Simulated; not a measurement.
# AlN (P6_3mc): the host for defect calculations, part 2 of 3

Aim: the runs on the perfect crystal AlN (P6_3mc) that a defect calculation needs first.

Plane-wave PAW DFT, LDA; relaxation of the defect-free supercell from its symmetric sites (the session's first sound run).

So far: Set-up; Defect free supercell relaxed from its symmetric sites.

### Step 3. Defect free supercell relaxed from displaced atoms

This step: plane-wave PAW DFT, LDA; relaxation of the defect-free supercell from random displacements, a test of the host's stability.

Contents of pristine.rattled/input.yaml:

```yaml
crystal:
  lattice:
    - [9.2663134226, 5.3499085489, 0.0]
    - [-9.2663134226, 5.3499085489, 0.0]
    - [0.0, 0.0, 9.8865429035]
  atoms:
    - { symbol: Al, position: [0.0, 0.1666666666, 0.2485037748] }
    - { symbol: Al, position: [0.1666666666, 0.0, 0.2485037748] }
    - { symbol: Al, position: [0.3333333334, 0.3333333334, 0.2485037748] }
    - { symbol: Al, position: [0.0, 0.3333333334, 0.4985037748] }
    - { symbol: Al, position: [0.1666666666, 0.1666666666, 0.4985037748] }
    - { symbol: Al, position: [0.3333333334, 0.0, 0.4985037748] }
    - { symbol: "N", position: [0.0, 0.3333333334, 0.1894962252] }
    - { symbol: "N", position: [0.1666666666, 0.1666666666, 0.1894962252] }
    - { symbol: "N", position: [0.3333333334, 0.0, 0.1894962252] }
    - { symbol: "N", position: [0.0, 0.1666666666, 0.4394962252] }
    - { symbol: "N", position: [0.1666666666, 0.0, 0.4394962252] }
    - { symbol: "N", position: [0.3333333334, 0.3333333334, 0.4394962252] }
    - { symbol: Al, position: [0.0, 0.1666666666, 0.7485037748] }
    - { symbol: Al, position: [0.1666666666, 0.0, 0.7485037748] }
    - { symbol: Al, position: [0.3333333334, 0.3333333334, 0.7485037748] }
    - { symbol: Al, position: [0.0, 0.3333333334, 0.9985037748] }
    - { symbol: Al, position: [0.1666666666, 0.1666666666, 0.9985037748] }
    - { symbol: Al, position: [0.3333333334, 0.0, 0.9985037748] }
    - { symbol: "N", position: [0.0, 0.3333333334, 0.6894962252] }
    - { symbol: "N", position: [0.1666666666, 0.1666666666, 0.6894962252] }
    - { symbol: "N", position: [0.3333333334, 0.0, 0.6894962252] }
    - { symbol: "N", position: [0.0, 0.1666666666, 0.9394962252] }
    - { symbol: "N", position: [0.1666666666, 0.0, 0.9394962252] }
    - { symbol: "N", position: [0.3333333334, 0.3333333334, 0.9394962252] }
    - { symbol: Al, position: [0.0, 0.6666666666, 0.2485037748] }
    - { symbol: Al, position: [0.1666666666, 0.5, 0.2485037748] }
    - { symbol: Al, position: [0.3333333334, 0.8333333333, 0.2485037748] }
    - { symbol: Al, position: [0.0, 0.8333333333, 0.4985037748] }
    - { symbol: Al, position: [0.1666666666, 0.6666666666, 0.4985037748] }
    - { symbol: Al, position: [0.3333333334, 0.5, 0.4985037748] }
    - { symbol: "N", position: [0.0, 0.8333333333, 0.1894962252] }
    - { symbol: "N", position: [0.1666666666, 0.6666666666, 0.1894962252] }
    - { symbol: "N", position: [0.3333333334, 0.5, 0.1894962252] }
    - { symbol: "N", position: [0.0, 0.6666666666, 0.4394962252] }
    - { symbol: "N", position: [0.1666666666, 0.5, 0.4394962252] }
    - { symbol: "N", position: [0.3333333334, 0.8333333333, 0.4394962252] }
    - { symbol: Al, position: [0.0, 0.6666666666, 0.7485037748] }
    - { symbol: Al, position: [0.1666666666, 0.5, 0.7485037748] }
    - { symbol: Al, position: [0.3333333334, 0.8333333333, 0.7485037748] }
    - { symbol: Al, position: [0.0, 0.8333333333, 0.9985037748] }
    - { symbol: Al, position: [0.1666666666, 0.6666666666, 0.9985037748] }
    - { symbol: Al, position: [0.3333333334, 0.5, 0.9985037748] }
    - { symbol: "N", position: [0.0, 0.8333333333, 0.6894962252] }
    - { symbol: "N", position: [0.1666666666, 0.6666666666, 0.6894962252] }
    - { symbol: "N", position: [0.3333333334, 0.5, 0.6894962252] }
    - { symbol: "N", position: [0.0, 0.6666666666, 0.9394962252] }
    - { symbol: "N", position: [0.1666666666, 0.5, 0.9394962252] }
    - { symbol: "N", position: [0.3333333334, 0.8333333333, 0.9394962252] }
    - { symbol: Al, position: [0.5, 0.1666666666, 0.2485037748] }
    - { symbol: Al, position: [0.6666666666, 0.0, 0.2485037748] }
    - { symbol: Al, position: [0.8333333333, 0.3333333334, 0.2485037748] }
    - { symbol: Al, position: [0.5, 0.3333333334, 0.4985037748] }
    - { symbol: Al, position: [0.6666666666, 0.1666666666, 0.4985037748] }
    - { symbol: Al, position: [0.8333333333, 0.0, 0.4985037748] }
    - { symbol: "N", position: [0.5, 0.3333333334, 0.1894962252] }
    - { symbol: "N", position: [0.6666666666, 0.1666666666, 0.1894962252] }
    - { symbol: "N", position: [0.8333333333, 0.0, 0.1894962252] }
    - { symbol: "N", position: [0.5, 0.1666666666, 0.4394962252] }
    - { symbol: "N", position: [0.6666666666, 0.0, 0.4394962252] }
    - { symbol: "N", position: [0.8333333333, 0.3333333334, 0.4394962252] }
    - { symbol: Al, position: [0.5, 0.1666666666, 0.7485037748] }
    - { symbol: Al, position: [0.6666666666, 0.0, 0.7485037748] }
    - { symbol: Al, position: [0.8333333333, 0.3333333334, 0.7485037748] }
    - { symbol: Al, position: [0.5, 0.3333333334, 0.9985037748] }
    - { symbol: Al, position: [0.6666666666, 0.1666666666, 0.9985037748] }
    - { symbol: Al, position: [0.8333333333, 0.0, 0.9985037748] }
    - { symbol: "N", position: [0.5, 0.3333333334, 0.6894962252] }
    - { symbol: "N", position: [0.6666666666, 0.1666666666, 0.6894962252] }
    - { symbol: "N", position: [0.8333333333, 0.0, 0.6894962252] }
    - { symbol: "N", position: [0.5, 0.1666666666, 0.9394962252] }
    - { symbol: "N", position: [0.6666666666, 0.0, 0.9394962252] }
    - { symbol: "N", position: [0.8333333333, 0.3333333334, 0.9394962252] }
    - { symbol: Al, position: [0.5, 0.6666666666, 0.2485037748] }
    - { symbol: Al, position: [0.6666666666, 0.5, 0.2485037748] }
    - { symbol: Al, position: [0.8333333333, 0.8333333333, 0.2485037748] }
    - { symbol: Al, position: [0.5, 0.8333333333, 0.4985037748] }
    - { symbol: Al, position: [0.6666666666, 0.6666666666, 0.4985037748] }
    - { symbol: Al, position: [0.8333333333, 0.5, 0.4985037748] }
    - { symbol: "N", position: [0.5, 0.8333333333, 0.1894962252] }
    - { symbol: "N", position: [0.6666666666, 0.6666666666, 0.1894962252] }
    - { symbol: "N", position: [0.8333333333, 0.5, 0.1894962252] }
    - { symbol: "N", position: [0.5, 0.6666666666, 0.4394962252] }
    - { symbol: "N", position: [0.6666666666, 0.5, 0.4394962252] }
    - { symbol: "N", position: [0.8333333333, 0.8333333333, 0.4394962252] }
    - { symbol: Al, position: [0.5, 0.6666666666, 0.7485037748] }
    - { symbol: Al, position: [0.6666666666, 0.5, 0.7485037748] }
    - { symbol: Al, position: [0.8333333333, 0.8333333333, 0.7485037748] }
    - { symbol: Al, position: [0.5, 0.8333333333, 0.9985037748] }
    - { symbol: Al, position: [0.6666666666, 0.6666666666, 0.9985037748] }
    - { symbol: Al, position: [0.8333333333, 0.5, 0.9985037748] }
    - { symbol: "N", position: [0.5, 0.8333333333, 0.6894962252] }
    - { symbol: "N", position: [0.6666666666, 0.6666666666, 0.6894962252] }
    - { symbol: "N", position: [0.8333333333, 0.5, 0.6894962252] }
    - { symbol: "N", position: [0.5, 0.6666666666, 0.9394962252] }
    - { symbol: "N", position: [0.6666666666, 0.5, 0.9394962252] }
    - { symbol: "N", position: [0.8333333333, 0.8333333333, 0.9394962252] }
basis:
  ecutwfc: 750
  xc_grid: 2
hamiltonian:
  xc: lda
kpoints:
  mp_grid: { grid: [1, 1, 1] }
scf:
  occupations: { method: fermi_dirac, width: 0.01 }
  max_iter: 80
output:
  forces: true
relax:
  f_tol: 0.01
  max_steps: 120
  random_displacement: { amplitude: 0.08, seed: 57 }
checkpoint:
  write: "../pristine.rattled.run"
  compress: false
  write_wavefunctions: false
  write_every: 100000
```

The run is started by

```console
dft run input.yaml --threads 4 --pin off --max-ram 7536MiB --backend cpu --events-out ev --progress --plain --runs-dir out
```

Numbers of over 12 decimals in the logs are rounded to 6 here.

The log of the run:

```text
[...]
Crystal: 96 atoms, lattice volume = 980.230 Å³
Basis set: ecut = 750 eV, 45699 PW (Γ), exchange–correlation on 192×192×180 points (8 copies of the dense FFT grid, shifted against one another)
Bands: 288, of which v1, the nominal top of the filled ones, is band 192 counted from 1 (191 counted from 0)
Symmetry: 1 space group operations
k-points: 1
[...]
SCF iter   1: F=—  HF=-42706.201226 eV  |F-HF|=—  |Δ(HF+E_count)|=         —  Δρ=9.03e-3  dr2=8.89e-1  ethr=1.77e-3  ⟨swp⟩=6.0  Hψ=1326  notcnv=0  defer=44
[...]
SCF iter   6: F=-42705.904553 eV  HF=-42705.904553 eV  |F-HF|=6.20e-7  |Δ(HF+E_count)|=   1.57e-5  Δρ=1.25e-5  dr2=1.06e-6  ethr=6.51e-10  ⟨swp⟩=2.0  Hψ=964  notcnv=0
SCF 1 converged in 6 iterations: F = -42705.904553 eV  dr2 = 1.06e-6
[...]
relax step   1: F+E_penalty+E_count = -42705.90455278 eV  Δ(F+E_penalty+E_count) = +0.000e0 eV  max|allowed force component| = 4.261e0 eV/Å  Δτ_max = 0.0000 Å  (6 SCF iters, dr2 threshold 2.50e-6 eV, accepted)
[... the SCF cycles and remarks between the steps are left out from here to the last step ...]
relax step   2: F+E_penalty+E_count = -42710.70421437 eV  Δ(F+E_penalty+E_count) = -4.800e0 eV  max|allowed force component| = 2.130e0 eV/Å  Δτ_max = 0.0836 Å  (6 SCF iters, dr2 threshold 1.00e-4 eV, accepted)
relax step   3: F+E_penalty+E_count = -42713.06001944 eV  Δ(F+E_penalty+E_count) = -2.356e0 eV  max|allowed force component| = 2.428e-2 eV/Å  Δτ_max = 0.0765 Å  (6 SCF iters, dr2 threshold 1.00e-4 eV, accepted)
relax step   4: F+E_penalty+E_count = -42713.06002446 eV  Δ(F+E_penalty+E_count) = -5.022e-6 eV  max|allowed force component| = 2.417e-2 eV/Å  Δτ_max = 0.0000 Å  (4 SCF iters, accepted)
SCF iter   1: F=—  HF=-42713.059947 eV  |F-HF|=—  |Δ(HF+E_count)|=         —  Δρ=1.61e-4  dr2=2.74e-4  ethr=1.66e-6  ⟨swp⟩=2.0  Hψ=532  notcnv=0  defer=87
[...]
SCF iter   5: F=-42713.060458 eV  HF=-42713.060458 eV  |F-HF|=1.34e-8  |Δ(HF+E_count)|=   5.25e-8  Δρ=1.42e-6  dr2=2.02e-8  ethr=2.60e-11  ⟨swp⟩=3.0  Hψ=676  notcnv=0
SCF 5 converged in 5 iterations: F = -42713.060458 eV  dr2 = 2.02e-8
relax step   5: F+E_penalty+E_count = -42713.06045809 eV  Δ(F+E_penalty+E_count) = -4.336e-4 eV  max|allowed force component| = 4.328e-4 eV/Å  Δτ_max = 0.0024 Å  (5 SCF iters, accepted)
SCF converged after 5 iterations
Free energy (F): -42713.060458 eV
[...]
Internal energy: -42713.060458 eV  (E = F + TS)
E sigma→0 (E₀):  -42713.060458 eV
Fermi energy:    9.315972 eV
[...]
--- Forces (eV/Å), atoms counted from 1 ---
  atom   1  Al    -0.00008453     0.00002472     0.00004905
  atom   2  Al     0.00009723    -0.00021029     0.00016293
  atom   3  Al     0.00018468     0.00009981    -0.00032043
  atom   4  Al    -0.00019525    -0.00002319     0.00008005
  atom   5  Al     0.00007794     0.00009419    -0.00009715
  atom   6  Al    -0.00006186    -0.00003887    -0.00017811
  atom   7  N      0.00000717     0.00003472    -0.00023263
  atom   8  N      0.00004760     0.00002699     0.00006497
  atom   9  N     -0.00003313     0.00008081     0.00001214
  atom  10  N      0.00006016     0.00009441    -0.00000085
  atom  11  N      0.00003893    -0.00010897     0.00013344
  atom  12  N      0.00014839     0.00013059    -0.00017085
  atom  13  Al    -0.00006451    -0.00001819    -0.00010451
  atom  14  Al    -0.00010322    -0.00008186    -0.00017322
  atom  15  Al     0.00007895    -0.00021594    -0.00019087
  atom  16  Al     0.00002576     0.00007832    -0.00003507
  atom  17  Al     0.00004627    -0.00002181    -0.00024933
  atom  18  Al    -0.00012552    -0.00000604     0.00018767
  atom  19  N      0.00001550    -0.00004784     0.00003240
  atom  20  N     -0.00003105     0.00003080     0.00022359
  atom  21  N     -0.00010094     0.00004830     0.00007846
  atom  22  N      0.00017578    -0.00015808     0.00002111
  atom  23  N     -0.00007077     0.00005629    -0.00010304
  atom  24  N     -0.00006862     0.00005144    -0.00007048
  atom  25  Al    -0.00009049     0.00004446     0.00003236
  atom  26  Al     0.00000113     0.00000500     0.00016719
  atom  27  Al     0.00007362    -0.00000680     0.00017758
  atom  28  Al    -0.00008776     0.00014260     0.00009547
  atom  29  Al    -0.00009578     0.00009965    -0.00000143
  atom  30  Al    -0.00000009     0.00004079    -0.00043270
  atom  31  N      0.00006933     0.00010529    -0.00000707
  atom  32  N      0.00011127    -0.00017087     0.00001165
  atom  33  N     -0.00038570    -0.00010550    -0.00004185
  atom  34  N     -0.00011223     0.00014282     0.00016930
  atom  35  N      0.00016915    -0.00010252     0.00008928
  atom  36  N      0.00006064     0.00008301    -0.00009123
  atom  37  Al    -0.00000499    -0.00010237     0.00002884
  atom  38  Al     0.00001791     0.00015127    -0.00024414
  atom  39  Al     0.00023452    -0.00002435     0.00014921
  atom  40  Al     0.00005558    -0.00008510     0.00002490
  atom  41  Al     0.00000670     0.00007119    -0.00000449
  atom  42  Al    -0.00008995    -0.00015086     0.00001165
  atom  43  N     -0.00010083     0.00004860     0.00026357
  atom  44  N     -0.00004077     0.00008343    -0.00008756
  atom  45  N     -0.00003858    -0.00001271     0.00010244
  atom  46  N      0.00003267     0.00002609     0.00015611
  atom  47  N      0.00005479     0.00001235    -0.00010351
  atom  48  N     -0.00005873     0.00001598     0.00002821
  atom  49  Al    -0.00009791     0.00008591     0.00001252
  atom  50  Al    -0.00002121     0.00009054     0.00025802
  atom  51  Al     0.00020447    -0.00018915     0.00017688
  atom  52  Al    -0.00001982    -0.00013400    -0.00001733
  atom  53  Al     0.00004878     0.00001977    -0.00001894
  atom  54  Al     0.00009307     0.00010776    -0.00019385
  atom  55  N      0.00007646     0.00009305    -0.00022116
  atom  56  N      0.00009999     0.00001358     0.00016820
  atom  57  N     -0.00004245     0.00000696     0.00000097
  atom  58  N     -0.00005171     0.00005424     0.00023787
  atom  59  N     -0.00017234    -0.00009974     0.00021730
  atom  60  N     -0.00006061     0.00006728    -0.00008923
  atom  61  Al     0.00007581    -0.00008405     0.00001732
  atom  62  Al     0.00003755     0.00017416     0.00009383
  atom  63  Al    -0.00003918     0.00003519    -0.00005253
  atom  64  Al    -0.00010074    -0.00005470    -0.00026463
  atom  65  Al    -0.00001941    -0.00019192     0.00002402
  atom  66  Al    -0.00007293    -0.00007514     0.00016903
  atom  67  N      0.00008481     0.00000424     0.00019966
  atom  68  N     -0.00010690    -0.00001147    -0.00007778
  atom  69  N     -0.00003224    -0.00005442    -0.00012339
  atom  70  N     -0.00001262    -0.00007220    -0.00002034
  atom  71  N      0.00002572     0.00004087     0.00013532
  atom  72  N     -0.00012567     0.00002842     0.00010706
  atom  73  Al     0.00001381     0.00001714    -0.00004668
  atom  74  Al    -0.00010516    -0.00004383     0.00004363
  atom  75  Al     0.00000070    -0.00003947     0.00004854
  atom  76  Al     0.00009685    -0.00010106     0.00036312
  atom  77  Al    -0.00008068    -0.00012613    -0.00023096
  atom  78  Al     0.00015829    -0.00012587    -0.00027290
  atom  79  N      0.00005251     0.00013036    -0.00017450
  atom  80  N     -0.00000578    -0.00011014    -0.00015596
  atom  81  N     -0.00007486     0.00022396     0.00010044
  atom  82  N     -0.00005857    -0.00001775    -0.00004134
  atom  83  N      0.00011932    -0.00002162     0.00012328
  atom  84  N     -0.00003917    -0.00012647    -0.00010768
  atom  85  Al     0.00002270    -0.00007241    -0.00012472
  atom  86  Al     0.00013337     0.00021093    -0.00019668
  atom  87  Al    -0.00004140    -0.00003391     0.00014569
  atom  88  Al     0.00003724     0.00020669    -0.00007585
  atom  89  Al     0.00005087    -0.00002689    -0.00000232
  atom  90  Al     0.00001236     0.00014680     0.00007896
  atom  91  N      0.00001248    -0.00003012     0.00020246
  atom  92  N      0.00001527    -0.00004840     0.00002022
  atom  93  N      0.00001650     0.00013271     0.00026570
  atom  94  N     -0.00001180    -0.00018104    -0.00028796
  atom  95  N      0.00006847     0.00000446    -0.00002112
  atom  96  N      0.00001618    -0.00002756     0.00000768
  max |Σ_I F_I| component: 2.73e-5 eV/Å
--- Relaxed structure (5 steps of the walk, 5 accepted, 0 SCFs on fresh bases) ---
  F+E_penalty+E_count = -42713.06045809 eV   max|allowed force component| = 4.328e-4 eV/Å
  atoms:
    - { symbol: Al, position: [-0.000220, 0.166745, 0.249019] }
    - { symbol: Al, position: [0.166450, 8.13372469350565e-5, 0.249016] }
    - { symbol: Al, position: [0.333113, 0.333413, 0.249026] }
    - { symbol: Al, position: [-0.000217, 0.333413, 0.499017] }
    - { symbol: Al, position: [0.166446, 0.166745, 0.499021] }
    - { symbol: Al, position: [0.333115, 8.048962139259319e-5, 0.499019] }
    - { symbol: N, position: [-0.000218, 0.333413, 0.190095] }
    - { symbol: N, position: [0.166448, 0.166747, 0.190094] }
    - { symbol: N, position: [0.333115, 7.94837430503903e-5, 0.190090] }
    - { symbol: N, position: [-0.000220, 0.166745, 0.440093] }
    - { symbol: N, position: [0.166450, 8.10118812897137e-5, 0.440090] }
    - { symbol: N, position: [0.333112, 0.333413, 0.440098] }
    - { symbol: Al, position: [-0.000217, 0.166747, 0.749020] }
    - { symbol: Al, position: [0.166449, 7.988535401187713e-5, 0.749020] }
    - { symbol: Al, position: [0.333116, 0.333414, 0.749022] }
    - { symbol: Al, position: [-0.000218, 0.333414, 0.999022] }
    - { symbol: Al, position: [0.166449, 0.166748, 0.999022] }
    - { symbol: Al, position: [0.333117, 7.973423315832395e-5, 0.999016] }
    - { symbol: N, position: [-0.000217, 0.333414, 0.690092] }
    - { symbol: N, position: [0.166449, 0.166746, 0.690093] }
    - { symbol: N, position: [0.333116, 8.069603725407992e-5, 0.690092] }
    - { symbol: N, position: [-0.000217, 0.166749, 0.940093] }
    - { symbol: N, position: [0.166449, 8.003772726408731e-5, 0.940094] }
    - { symbol: N, position: [0.333116, 0.333413, 0.940095] }
    - { symbol: Al, position: [-0.000219, 0.666745, 0.249017] }
    - { symbol: Al, position: [0.166450, 0.500081, 0.249017] }
    - { symbol: Al, position: [0.333113, 0.833413, 0.249018] }
    - { symbol: Al, position: [-0.000217, 0.833412, 0.499015] }
    - { symbol: Al, position: [0.166447, 0.666744, 0.499019] }
    - { symbol: Al, position: [0.333115, 0.500081, 0.499025] }
    - { symbol: N, position: [-0.000219, 0.833413, 0.190093] }
    - { symbol: N, position: [0.166448, 0.666747, 0.190091] }
    - { symbol: N, position: [0.333118, 0.500079, 0.190094] }
    - { symbol: N, position: [-0.000219, 0.666744, 0.440090] }
    - { symbol: N, position: [0.166450, 0.500081, 0.440091] }
    - { symbol: N, position: [0.333113, 0.833413, 0.440092] }
    - { symbol: Al, position: [-0.000219, 0.666746, 0.749017] }
    - { symbol: Al, position: [0.166447, 0.500079, 0.749023] }
    - { symbol: Al, position: [0.333115, 0.833413, 0.749015] }
    - { symbol: Al, position: [-0.000218, 0.833414, 0.999019] }
    - { symbol: Al, position: [0.166447, 0.666747, 0.999018] }
    - { symbol: Al, position: [0.333118, 0.500081, 0.999021] }
    - { symbol: N, position: [-0.000216, 0.833413, 0.690089] }
    - { symbol: N, position: [0.166447, 0.666744, 0.690093] }
    - { symbol: N, position: [0.333116, 0.500081, 0.690097] }
    - { symbol: N, position: [-0.000219, 0.666746, 0.940090] }
    - { symbol: N, position: [0.166449, 0.500080, 0.940096] }
    - { symbol: N, position: [0.333115, 0.833412, 0.940090] }
    - { symbol: Al, position: [0.499782, 0.166745, 0.249018] }
    - { symbol: Al, position: [0.666449, 7.980241071126049e-5, 0.249014] }
    - { symbol: Al, position: [0.833115, 0.333414, 0.249019] }
    - { symbol: Al, position: [0.499782, 0.333414, 0.499018] }
    - { symbol: Al, position: [0.666448, 0.166746, 0.499018] }
    - { symbol: Al, position: [0.833114, 7.96959221288085e-5, 0.499021] }
    - { symbol: N, position: [0.499780, 0.333412, 0.190098] }
    - { symbol: N, position: [0.666449, 0.166747, 0.190089] }
    - { symbol: N, position: [0.833115, 7.944347155397491e-5, 0.190090] }
    - { symbol: N, position: [0.499782, 0.166746, 0.440091] }
    - { symbol: N, position: [0.666450, 8.041256584490064e-5, 0.440088] }
    - { symbol: N, position: [0.833115, 0.333413, 0.440093] }
    - { symbol: Al, position: [0.499783, 0.166749, 0.749018] }
    - { symbol: Al, position: [0.666446, 7.78134807667974e-5, 0.749018] }
    - { symbol: Al, position: [0.833116, 0.333413, 0.749017] }
    - { symbol: Al, position: [0.499782, 0.333413, 0.999025] }
    - { symbol: Al, position: [0.666450, 0.166748, 0.999016] }
    - { symbol: Al, position: [0.833116, 8.036592593840819e-5, 0.999015] }
    - { symbol: N, position: [0.499781, 0.333414, 0.690091] }
    - { symbol: N, position: [0.666449, 0.166746, 0.690092] }
    - { symbol: N, position: [0.833115, 8.035684335488957e-5, 0.690095] }
    - { symbol: N, position: [0.499784, 0.166749, 0.940092] }
    - { symbol: N, position: [0.666447, 7.850868125602872e-5, 0.940091] }
    - { symbol: N, position: [0.833117, 0.333413, 0.940090] }
    - { symbol: Al, position: [0.499783, 0.666746, 0.249021] }
    - { symbol: Al, position: [0.666449, 0.500080, 0.249019] }
    - { symbol: Al, position: [0.833116, 0.833414, 0.249020] }
    - { symbol: Al, position: [0.499782, 0.833414, 0.499013] }
    - { symbol: Al, position: [0.666450, 0.666748, 0.499022] }
    - { symbol: Al, position: [0.833114, 0.500080, 0.499021] }
    - { symbol: N, position: [0.499780, 0.833412, 0.190095] }
    - { symbol: N, position: [0.666450, 0.666748, 0.190094] }
    - { symbol: N, position: [0.833113, 0.500078, 0.190090] }
    - { symbol: N, position: [0.499782, 0.666746, 0.440094] }
    - { symbol: N, position: [0.666448, 0.500081, 0.440092] }
    - { symbol: N, position: [0.833117, 0.833415, 0.440094] }
    - { symbol: Al, position: [0.499783, 0.666749, 0.749021] }
    - { symbol: Al, position: [0.666445, 0.500079, 0.749022] }
    - { symbol: Al, position: [0.833117, 0.833413, 0.749017] }
    - { symbol: Al, position: [0.499780, 0.833412, 0.999021] }
    - { symbol: Al, position: [0.666451, 0.666749, 0.999021] }
    - { symbol: Al, position: [0.833114, 0.500078, 0.999016] }
    - { symbol: N, position: [0.499781, 0.833413, 0.690088] }
    - { symbol: N, position: [0.666449, 0.666747, 0.690094] }
    - { symbol: N, position: [0.833112, 0.500079, 0.690092] }
    - { symbol: N, position: [0.499784, 0.666749, 0.940096] }
    - { symbol: N, position: [0.666446, 0.500080, 0.940095] }
    - { symbol: N, position: [0.833117, 0.833414, 0.940091] }
```

It took 15 s on 4 threads of AMD EPYC 9R45, shared host; peak memory 2.1 GiB; 57 s of CPU time.

(Continued in part 3 of 3.)

[Logs are printed without paths, hosts, clocks, repeated set-up lines and the standing remarks that a program may print on its own settings, such as how far it seeks lower states.]

[Hosts, paths, dates, database ids (printed as entryN), source tags and the programs' standing remarks are cut or masked in the printed files.]

[Runs of the host that timed out are not shown.]

[For some hosts the program warned that the k-mesh of the response run may be too coarse for force constants and the static dielectric constant; such warnings are not always shown.]
